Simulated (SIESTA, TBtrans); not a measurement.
## Transport through 13 atomic layers of ZnSe(001), Se-terminated, between Ag(100) leads (relaxed at zero bias, lead layers held)

Which level of theory is enough for the transmission of 13 atomic layers of ZnSe(001), Se-terminated, between Ag(100) leads (relaxed at zero bias, lead layers held)? The current runs along the third cell vector; the first and last atoms are layers of the leads.

Main program and level: SIESTA 5.4.2 and TBtrans 5.4.2; PBE, numerical atomic orbitals (DZP), PseudoDojo norm-conserving files converted to PSML; other levels are named step by step, in the first sound run; inputs show where later runs differ.

This is a report of a sequence of runs, with most program output left out.

## 1. Set-up

The cell holds 39 atoms: 26 Ag, 7 Se and 6 Zn. Cell: a = 4.150 Å, b = 4.150 Å, c = 45.320 Å, α = 90.0°, β = 90.0°, γ = 90.0°. Regions: left electrode layer, 8 atoms (8 Ag); scattering region, 23 atoms (10 Ag, 7 Se and 6 Zn); right electrode layer, 8 atoms (8 Ag). The structure's axis is c.

## 2. Relaxation with the leads held

Contact distances set the coupling to the leads, so they are relaxed before any transport step; the lead layers are held so that they stay copies of the electrode cell.

The input, RELAX.fdf:

```
SystemLabel RELAX
NumberOfAtoms 39
NumberOfSpecies 3
%block ChemicalSpeciesLabel
  1 47 Ag
  2 34 Se
  3 30 Zn
%endblock ChemicalSpeciesLabel
LatticeConstant 1.0 Ang
%block LatticeVectors
  4.150000 0.000000 0.000000
  0.000000 4.150000 0.000000
  0.000000 0.000000 45.319849
%endblock LatticeVectors
AtomicCoordinatesFormat Ang
%block AtomicCoordinatesAndAtomicSpecies
  0.000000 0.000000 1.037500 1
  2.075000 2.075000 1.037500 1
  2.075000 0.000000 3.112500 1
  0.000000 2.075000 3.112500 1
  0.000000 0.000000 5.187500 1
  2.075000 2.075000 5.187500 1
  2.075000 0.000000 7.262500 1
  0.000000 2.075000 7.262500 1
  0.000000 0.000000 9.337500 1
  2.075000 2.075000 9.337500 1
  2.075000 0.000000 11.412500 1
  0.000000 2.075000 11.412500 1
  0.000000 0.000000 13.186556 2
  2.075000 0.000000 14.592534 3
  2.075000 2.075000 15.998512 2
  0.000000 2.075000 17.404490 3
  0.000000 0.000000 18.810468 2
  2.075000 0.000000 20.216447 3
  2.075000 2.075000 21.622425 2
  0.000000 2.075000 23.028403 3
  0.000000 0.000000 24.434381 2
  2.075000 0.000000 25.840359 3
  2.075000 2.075000 27.246337 2
  0.000000 2.075000 28.652315 3
  0.000000 0.000000 30.058293 2
  2.075000 0.000000 31.832349 1
  0.000000 2.075000 31.832349 1
  0.000000 0.000000 33.907349 1
  2.075000 2.075000 33.907349 1
  2.075000 0.000000 35.982349 1
  0.000000 2.075000 35.982349 1
  0.000000 0.000000 38.057349 1
  2.075000 2.075000 38.057349 1
  2.075000 0.000000 40.132349 1
  0.000000 2.075000 40.132349 1
  0.000000 0.000000 42.207349 1
  2.075000 2.075000 42.207349 1
  2.075000 0.000000 44.282349 1
  0.000000 2.075000 44.282349 1
%endblock AtomicCoordinatesAndAtomicSpecies
XC.Functional GGA
XC.Authors PBE
PAO.BasisSize DZP
PAO.EnergyShift 0.01 Ry
PAO.SplitNorm 0.15
Mesh.Cutoff 200 Ry
ElectronicTemperature 1200 K
Spin non-polarized
MaxSCFIterations 100
SCF.MustConverge false
SCF.DM.Tolerance 0.001
SCF.H.Tolerance 0.01 eV
SCF.Mixer.Method Pulay
SCF.Mixer.Weight 0.1
SCF.Mixer.History 8
WriteMullikenPop 1
%block kgrid.MonkhorstPack
  3 0 0 0.0
  0 3 0 0.0
  0 0 1 0.0
%endblock kgrid.MonkhorstPack
MD.TypeOfRun Broyden
MD.Steps 14
MD.MaxForceTol 0.1 eV/Ang
MD.MaxDispl 0.15 Ang
Geometry.Must.Converge false
WriteForces true
WriteMDXmol true
%block Geometry.Constraints
  atom [1 -- 8]
  atom [32 -- 39]
%endblock Geometry.Constraints
```

Launch:

```sh
$ OMP_NUM_THREADS=1 mpirun -n 4 siesta RELAX.fdf > relax.out
```

Elapsed: 7.3 min, on 4 MPI ranks of Intel Xeon Platinum 8259CL at 2.50GHz (Skylake/Cascade Lake), shared host; peak memory 1.1 GiB.

Step by step:

```
step  energy less that of the first step (eV)
   1                                   0.0000
   2                                  -0.0295
   3                                  -0.0998
   4                                  -0.1208
```

The atoms that moved most (Å):

```
atom     dx     dy      dz  length
Ag27  0.000  0.000   0.109   0.109
Ag11  0.000  0.000  -0.109   0.109
Se25  0.000  0.000  -0.062   0.062
Zn14  0.000  0.000   0.060   0.060
Zn24  0.000  0.000  -0.059   0.059
Se13  0.000  0.000   0.056   0.056
Ag28  0.000  0.000   0.026   0.026
Ag29  0.000  0.000   0.024   0.024
```

The relaxed structure:

```cif
data_structure
_symmetry_space_group_name_H-M 'P 1'
_symmetry_Int_Tables_number 1
_cell_length_a 4.1500
_cell_length_b 4.1500
_cell_length_c 45.3198
_cell_angle_alpha 90.000
_cell_angle_beta 90.000
_cell_angle_gamma 90.000
_cell_volume 780.52
loop_
_atom_site_label
_atom_site_type_symbol
_atom_site_fract_x
_atom_site_fract_y
_atom_site_fract_z
_atom_site_occupancy
Ag1 Ag 0.00000 0.00000 0.02289 1
Ag2 Ag 0.50000 0.50000 0.02289 1
Ag3 Ag 0.50000 0.00000 0.06868 1
Ag4 Ag 0.00000 0.50000 0.06868 1
Ag5 Ag 0.00000 0.00000 0.11446 1
Ag6 Ag 0.50000 0.50000 0.11446 1
Ag7 Ag 0.50000 0.00000 0.16025 1
Ag8 Ag 0.00000 0.50000 0.16025 1
Ag9 Ag 0.00000 0.00000 0.20551 1
Ag10 Ag 0.50000 0.50000 0.20557 1
Ag11 Ag 0.50000 0.00000 0.24942 1
Ag12 Ag 0.00000 0.50000 0.25217 1
Se13 Se 0.00000 0.00000 0.29220 1
Zn14 Zn 0.50000 0.00000 0.32331 1
Se15 Se 0.50000 0.50000 0.35345 1
Zn16 Zn 0.00000 0.50000 0.38411 1
Se17 Se 0.00000 0.00000 0.41505 1
Zn18 Zn 0.50000 0.00000 0.44609 1
Se19 Se 0.50000 0.50000 0.47708 1
Zn20 Zn 0.00000 0.50000 0.50813 1
Se21 Se 0.00000 0.00000 0.53914 1
Zn22 Zn 0.50000 0.00000 0.57007 1
Se23 Se 0.50000 0.50000 0.60078 1
Zn24 Zn 0.00000 0.50000 0.63092 1
Se25 Se 0.00000 0.00000 0.66187 1
Ag26 Ag 0.50000 0.00000 0.70206 1
Ag27 Ag 0.00000 0.50000 0.70481 1
Ag28 Ag 0.00000 0.00000 0.74876 1
Ag29 Ag 0.50000 0.50000 0.74872 1
Ag30 Ag 0.50000 0.00000 0.79414 1
Ag31 Ag 0.00000 0.50000 0.79419 1
Ag32 Ag 0.00000 0.00000 0.83975 1
Ag33 Ag 0.50000 0.50000 0.83975 1
Ag34 Ag 0.50000 0.00000 0.88554 1
Ag35 Ag 0.00000 0.50000 0.88554 1
Ag36 Ag 0.00000 0.00000 0.93132 1
Ag37 Ag 0.50000 0.50000 0.93132 1
Ag38 Ag 0.50000 0.00000 0.97711 1
Ag39 Ag 0.00000 0.50000 0.97711 1
```

Numbers from this step:

| Property | Result |
| --- | --- |
| free energy | -166850.3540 eV |
| Fermi energy | -2.244 eV |
| orbitals | 734 |
| largest force component on a free atom | 0.09714 eV/Å |
| geometry steps | 5 |

The path lists 4 of the run's 5 geometries; the energy of the last one is missing from the table. From the first geometry to the last the energy changes by -0.131 eV.

## 3. One principal layer of the lead

This step: PBE, numerical atomic orbitals (DZP), PseudoDojo norm-conserving files converted to PSML; periodic bulk run (SIESTA 5.4.2).

System of this step: principal layer of the lead. The cell holds 8 atoms: 8 Ag. Its edges and angles: a = 4.150 Å, b = 4.150 Å, c = 8.300 Å, α = 90.0°, β = 90.0°, γ = 90.0°. The structure's axis is c.

First the electrode alone: a periodic run of one principal layer, saved for the self-energies. Its Fermi level is the reference for all that follows.

The input, ELEC.fdf:

```
SystemLabel ELEC
NumberOfAtoms 8
NumberOfSpecies 3
%block ChemicalSpeciesLabel
  1 47 Ag
  2 34 Se
  3 30 Zn
%endblock ChemicalSpeciesLabel
LatticeConstant 1.0 Ang
%block LatticeVectors
  4.150000 0.000000 0.000000
  0.000000 4.150000 0.000000
  0.000000 0.000000 8.300000
%endblock LatticeVectors
AtomicCoordinatesFormat Ang
%block AtomicCoordinatesAndAtomicSpecies
  0.000000 0.000000 1.037500 1
  2.075000 2.075000 1.037500 1
  2.075000 0.000000 3.112500 1
  0.000000 2.075000 3.112500 1
  0.000000 0.000000 5.187500 1
  2.075000 2.075000 5.187500 1
  2.075000 0.000000 7.262500 1
  0.000000 2.075000 7.262500 1
%endblock AtomicCoordinatesAndAtomicSpecies
XC.Functional GGA
XC.Authors PBE
PAO.BasisSize DZP
PAO.EnergyShift 0.01 Ry
PAO.SplitNorm 0.15
Mesh.Cutoff 300 Ry
ElectronicTemperature 300 K
Spin non-polarized
MaxSCFIterations 200
SCF.MustConverge true
SCF.DM.Tolerance 0.0001
SCF.H.Tolerance 0.001 eV
SCF.Mixer.Method Pulay
SCF.Mixer.Weight 0.05
SCF.Mixer.History 10
WriteMullikenPop 1
%block kgrid.MonkhorstPack
  6 0 0 0.0
  0 6 0 0.0
  0 0 12 0.0
%endblock kgrid.MonkhorstPack
Diag.ParallelOverK true
TS.HS.Save true
TS.DE.Save true
```

Launch:

```sh
$ OMP_NUM_THREADS=1 mpirun -n 4 siesta ELEC.fdf > periodic.lead.out
```

The job ended after 46 s (4 MPI ranks; peak memory 0.86 GiB).

This step gave:

| Quantity | Value |
| --- | --- |
| free energy | -33737.1020 eV |
| Fermi energy | -2.106 eV |
| orbitals | 152 |
| largest coupling past the next principal layer | 0 eV |

SIESTA lists orbital radii in bohr. The longest on the lead's atoms, 6.90 bohr, is 3.65 Å, so two such orbitals overlap up to 7.30 Å; the nearest atoms of layers two apart are 10.58 Å apart. The projectors of the pseudopotentials let the Hamiltonian reach a little farther than the overlap.

A principal layer may touch only the next one. The stored Hamiltonian has no element past the next layer.

## 4. The junction at zero bias, case PBE, DZP, periodic

This step: PBE, numerical atomic orbitals (DZP), PseudoDojo norm-conserving files converted to PSML; periodic run of the junction (SIESTA 5.4.2).

System of this step: 13 atomic layers of ZnSe(001), Se-terminated, between Ag(100) leads as built, then relaxed. The cell holds 39 atoms: 26 Ag, 7 Se and 6 Zn. Its edges and angles: a = 4.150 Å, b = 4.150 Å, c = 45.320 Å, α = 90.0°, β = 90.0°, γ = 90.0°. Regions: left electrode layer, 8 atoms (8 Ag); scattering region, 23 atoms (10 Ag, 7 Se and 6 Zn); right electrode layer, 8 atoms (8 Ag). The structure's axis is c.

The junction runs as a periodic cell, and its Hamiltonian is saved for the transmission.

The input, DEV.fdf:

```
SystemLabel DEV
NumberOfAtoms 39
NumberOfSpecies 3
%block ChemicalSpeciesLabel
  1 47 Ag
  2 34 Se
  3 30 Zn
%endblock ChemicalSpeciesLabel
LatticeConstant 1.0 Ang
%block LatticeVectors
  4.150000 0.000000 0.000000
  0.000000 4.150000 0.000000
  0.000000 0.000000 45.319849
%endblock LatticeVectors
AtomicCoordinatesFormat Ang
%block AtomicCoordinatesAndAtomicSpecies
  0.000000 0.000000 1.037500 1
  2.075000 2.075000 1.037500 1
  2.075000 0.000000 3.112500 1
  0.000000 2.075000 3.112500 1
  0.000000 0.000000 5.187500 1
  2.075000 2.075000 5.187500 1
  2.075000 0.000000 7.262500 1
  0.000000 2.075000 7.262500 1
  -0.000000 -0.000000 9.313822 1
  2.075000 2.075000 9.316378 1
  2.075000 -0.000000 11.303772 1
  -0.000000 2.075000 11.428231 1
  0.000000 -0.000000 13.242322 2
  2.075000 -0.000000 14.652298 3
  2.075000 2.075000 16.018508 2
  0.000000 2.075000 17.407740 3
  0.000000 0.000000 18.809927 2
  2.075000 -0.000000 20.216734 3
  2.075000 2.075000 21.621403 2
  -0.000000 2.075000 23.028159 3
  -0.000000 0.000000 24.433626 2
  2.075000 0.000000 25.835554 3
  2.075000 2.075000 27.227217 2
  0.000000 2.075000 28.593075 3
  0.000000 -0.000000 29.995928 2
  2.075000 0.000000 31.817236 1
  0.000000 2.075000 31.941806 1
  -0.000000 -0.000000 33.933671 1
  2.075000 2.075000 33.931805 1
  2.075000 0.000000 35.990396 1
  0.000000 2.075000 35.992494 1
  0.000000 0.000000 38.057349 1
  2.075000 2.075000 38.057349 1
  2.075000 0.000000 40.132349 1
  0.000000 2.075000 40.132349 1
  0.000000 0.000000 42.207349 1
  2.075000 2.075000 42.207349 1
  2.075000 0.000000 44.282349 1
  0.000000 2.075000 44.282349 1
%endblock AtomicCoordinatesAndAtomicSpecies
XC.Functional GGA
XC.Authors PBE
PAO.BasisSize DZP
PAO.EnergyShift 0.01 Ry
PAO.SplitNorm 0.15
Mesh.Cutoff 300 Ry
ElectronicTemperature 300 K
Spin non-polarized
MaxSCFIterations 200
SCF.MustConverge true
SCF.DM.Tolerance 0.0001
SCF.H.Tolerance 0.001 eV
SCF.Mixer.Method Pulay
SCF.Mixer.Weight 0.05
SCF.Mixer.History 10
WriteMullikenPop 1
%block kgrid.MonkhorstPack
  6 0 0 0.0
  0 6 0 0.0
  0 0 2 0.0
%endblock kgrid.MonkhorstPack
%block TS.Elecs
  Left
  Right
%endblock TS.Elecs
%block TS.Elec.Left
  HS ELEC.TSHS
  DM-init bulk
  chemical-potential Left
  semi-inf-direction -A3
  electrode-position 1
  bulk true
  Eta 0.0001 eV
  Out-of-core true
  tbt.Out-of-core false
%endblock TS.Elec.Left
%block TS.Elec.Right
  HS ELEC.TSHS
  DM-init bulk
  chemical-potential Right
  semi-inf-direction +A3
  electrode-position end -1
  bulk true
  Eta 0.0001 eV
  Out-of-core true
  tbt.Out-of-core false
%endblock TS.Elec.Right
%block TS.ChemPots
  Left
  Right
%endblock TS.ChemPots
%block TS.ChemPot.Left
  mu V/2
  contour.eq
    begin
      C-Left
      T-Left
    end
%endblock TS.ChemPot.Left
%block TS.Contour.C-Left
  part circle
  from -150.0 eV + V/2 to -10 kT + V/2
  points 40
  method g-legendre
%endblock TS.Contour.C-Left
%block TS.Contour.T-Left
  part tail
  from prev to inf
  points 10
  method g-fermi
%endblock TS.Contour.T-Left
%block TS.ChemPot.Right
  mu -V/2
  contour.eq
    begin
      C-Right
      T-Right
    end
%endblock TS.ChemPot.Right
%block TS.Contour.C-Right
  part circle
  from -150.0 eV - V/2 to -10 kT - V/2
  points 40
  method g-legendre
%endblock TS.Contour.C-Right
%block TS.Contour.T-Right
  part tail
  from prev to inf
  points 10
  method g-fermi
%endblock TS.Contour.T-Right
TS.Elecs.Neglect.Principal true
TS.Contours.Eq.Pole 2.5 eV
%block TS.Contours.nEq
  neq
%endblock TS.Contours.nEq
%block TS.Contour.nEq.neq
  part line
  from -|V|/2 - 5 kT to |V|/2 + 5 kT
  delta 0.02 eV
  method mid-rule
%endblock TS.Contour.nEq.neq
Diag.ParallelOverK true
SaveElectrostaticPotential true
DM.UseSaveDM true
SolutionMethod diagon
TS.HS.Save true
```

Launch:

```sh
$ OMP_NUM_THREADS=1 mpirun -n 4 siesta DEV.fdf > periodic.scf0.out
```

Run time: 14 min. Hardware: 4 MPI ranks; peak memory 1.5 GiB.

Numbers from this step:

```yaml
free_energy: -166851.7921 eV
fermi_energy: -2.263 eV
orbitals: 734
lead_step: -0.01453 eV
```

This run is periodic; the leads' self-energies come in only at the next step. Counted from each run's Fermi level, the end layer's on-site energies lie 0.015 eV from those of the bulk electrode, a small step on average.

## 5. T(E) at 0 V, case PBE, DZP, periodic

This step: PBE, numerical atomic orbitals (DZP), PseudoDojo norm-conserving files converted to PSML; Hamiltonian of the periodic cell between leads' self-energies (TBtrans 5.4.2).

With the Hamiltonian fixed, the transmission follows on an energy grid along the real axis; no further self-consistency is needed.

The input, TBT.fdf:

```
TS.Voltage 0 eV
TBT.HS DEV.TSHS
%block TBT.k
  12 0 0 0.0
  0 12 0 0.0
  0 0 1 0.0
%endblock TBT.k
%block TBT.Contour.line
  from -1.02 eV to 1.02 eV
  delta 0.04 eV
  method mid-rule
%endblock TBT.Contour.line
TBT.T.Bulk true
TBT.DOS.Gf true
TBT.T.Eig 0
TBT.Elecs.Eta 0.0001 eV
%include DEV.fdf
```

Launch:

```sh
$ OMP_NUM_THREADS=1 mpirun -n 4 tbtrans TBT.fdf > periodic.tbt0.out
```

Elapsed: 7 min, on 4 MPI ranks; peak memory 0.25 GiB.

Numbers from this step:

- transmission at the Fermi level: 0.001054
- open channels of the lead: 1.840
- conductance: 0.001065 G₀
- conductance per area: 4.79e11 S/m²
- thermopower: -10.57 μV/K

One spin. Transmission against energy, zero at the Fermi level:

```
energy (eV)  transmission
     -1.000       0.00555
     -0.920        0.0275
     -0.800       0.00255
     -0.720       0.00174
     -0.600       0.00131
     -0.520       0.00111
     -0.440        9.9e-4
     -0.320        9.1e-4
     -0.240        8.9e-4
     -0.160        9.1e-4
     -0.040       0.00100
      0.000       0.00105
      0.040       0.00112
      0.160       0.00143
      0.240       0.00178
      0.320       0.00232
      0.440       0.00375
      0.520       0.00537
      0.600       0.00756
      0.720        0.0111
      0.800        0.0146
      0.920        0.0276
      1.000        0.0332
```

At the mean Fermi level; k in fractions of b1, b2. Transmission by k, the first 40 of 74 rows:

```
      k1       k2    weight         t
 -0.4167        0   0.01389   6.60e-4
 -0.3333        0   0.01389   4.71e-4
   -0.25        0   0.01389   4.35e-4
 -0.1667        0   0.01389   1.51e-4
-0.08333        0   0.01389  0.007351
       0        0  0.006944    0.1099
     0.5        0  0.006944   6.39e-4
 -0.4167  0.08333   0.01389   1.31e-4
 -0.3333  0.08333   0.01389   1.11e-4
   -0.25  0.08333   0.01389   9.40e-5
 -0.1667  0.08333   0.01389   4.32e-5
-0.08333  0.08333   0.01389   2.08e-4
       0  0.08333   0.01389  0.007365
 0.08333  0.08333   0.01389   2.08e-4
  0.1667  0.08333   0.01389   4.32e-5
    0.25  0.08333   0.01389   9.40e-5
  0.3333  0.08333   0.01389   1.11e-4
  0.4167  0.08333   0.01389   1.31e-4
     0.5  0.08333   0.01389   1.28e-4
 -0.4167   0.1667   0.01389   2.37e-7
 -0.3333   0.1667   0.01389   1.20e-6
   -0.25   0.1667   0.01389   2.38e-6
 -0.1667   0.1667   0.01389   7.62e-7
-0.08333   0.1667   0.01389   4.32e-5
       0   0.1667   0.01389   1.51e-4
 0.08333   0.1667   0.01389   4.32e-5
  0.1667   0.1667   0.01389   7.62e-7
    0.25   0.1667   0.01389   2.38e-6
  0.3333   0.1667   0.01389   1.20e-6
  0.4167   0.1667   0.01389   2.37e-7
     0.5   0.1667   0.01389   8.93e-8
 -0.4167     0.25   0.01389   1.25e-7
 -0.3333     0.25   0.01389   1.06e-7
   -0.25     0.25   0.01389   1.65e-8
 -0.1667     0.25   0.01389   2.36e-6
-0.08333     0.25   0.01389   9.10e-5
       0     0.25   0.01389   4.20e-4
 0.08333     0.25   0.01389   9.10e-5
  0.1667     0.25   0.01389   2.36e-6
    0.25     0.25   0.01389   1.65e-8
```

Mulliken DOS an atom, one spin over height of the atomic layer and energy from the Fermi level.

Ten even steps from '0' (0.00 states/eV) to '9' (0.74 states/eV), each cell a mean:
```
110000000000000111
110000000000000111
110000000000000111
110000000000000111
110000000000000111
110000000000000221
110000000000000111
110000000000000112
110000000000000111
110000000000000111
111000000000001111
111000000000001111
111000000000001111
111000000000001111
111000000000001111
111000000000001111
111000000000001111
114000000000004111
113000000000004111
125010000000109211
128010000000103111
114000000000004111
```
Columns: height of the atomic layer (Å) from 9.32 to 36.0 (not evenly spaced); rows upwards: energy from the Fermi level (eV) from -1 to 1.

One spin. Table of open channels of the lead by energy, zero at the Fermi level:

```
energy (eV)  open channels of the lead
     -1.000                       1.53
     -0.920                       1.56
     -0.880                       1.56
     -0.800                       1.67
     -0.720                       1.67
     -0.640                       1.67
     -0.600                       1.67
     -0.520                       1.70
     -0.440                       1.76
     -0.360                       1.81
     -0.320                       1.81
     -0.240                       1.78
     -0.160                       1.84
     -0.120                       1.84
     -0.040                       1.84
      0.000                       1.84
      0.040                       1.84
      0.120                       1.78
      0.160                       1.78
      0.240                       1.87
      0.320                       1.92
      0.360                       1.98
      0.440                       1.87
      0.520                       1.92
      0.600                       1.92
      0.640                       1.92
      0.720                       1.92
      0.800                       1.98
      0.880                       1.98
      0.920                       1.92
      1.000                       1.92
```

One spin; device region. The density of states, device by energy, zero at the Fermi level; read off at these points:

```
energy (eV)  density of states, device (states/eV)
     -1.000                                   2.42
     -0.920                                   2.33
     -0.880                                   1.75
     -0.840                                   4.45
     -0.800                                   1.47
     -0.760                                   3.89
     -0.720                                   1.59
     -0.640                                   2.94
     -0.600                                   1.42
     -0.520                                   1.44
     -0.440                                   1.58
     -0.360                                   1.52
     -0.320                                   1.52
     -0.240                                   1.38
     -0.160                                   1.43
     -0.120                                   1.42
     -0.040                                   1.40
      0.000                                   1.55
      0.040                                   1.37
      0.120                                   1.30
      0.160                                   1.29
      0.240                                   1.35
      0.320                                   1.50
      0.360                                   1.46
      0.440                                   1.30
      0.480                                   1.90
      0.520                                   1.41
      0.600                                   1.42
      0.640                                   1.41
      0.720                                   1.40
      0.800                                   1.39
      0.880                                   1.38
      0.920                                   1.40
      1.000                                   1.43
```

The conductance is 0.00106 G0. The thermopower is negative, since T(E) rises through the Fermi level. A single transverse k-point gives 72 % of T at the Fermi level, so the value hangs on the mesh. By hand: With G0 = 2e²/h = 77.48 µS, G = 0.00106 × 77.48 µS = 0.0825 µS, a resistance of 12.1 MΩ a cell. Mott's formula S = −(π²k²T/3e) d ln T/dE has the factor 7.33 µV/K × eV at 300 K; T(−0.05 eV) = 9.91e-4 and T(+0.05 eV) = 0.001141 give a slope of 1.41 per eV and S ≈ -10.3 µV/K, against -10.6 from the full integral. Per area that is a resistance of 2.09 Ω µm². The largest transmission lies at normal incidence, 0.11.

[end of part 1 of 2]

[Logs are printed without paths, hosts, clocks, repeated set-up lines and the standing remarks that a program may print on its own settings, such as how far it seeks lower states.]

[Hosts, paths, dates, database ids (printed as entryN), source tags and the programs' standing remarks are cut or masked in the printed files.]
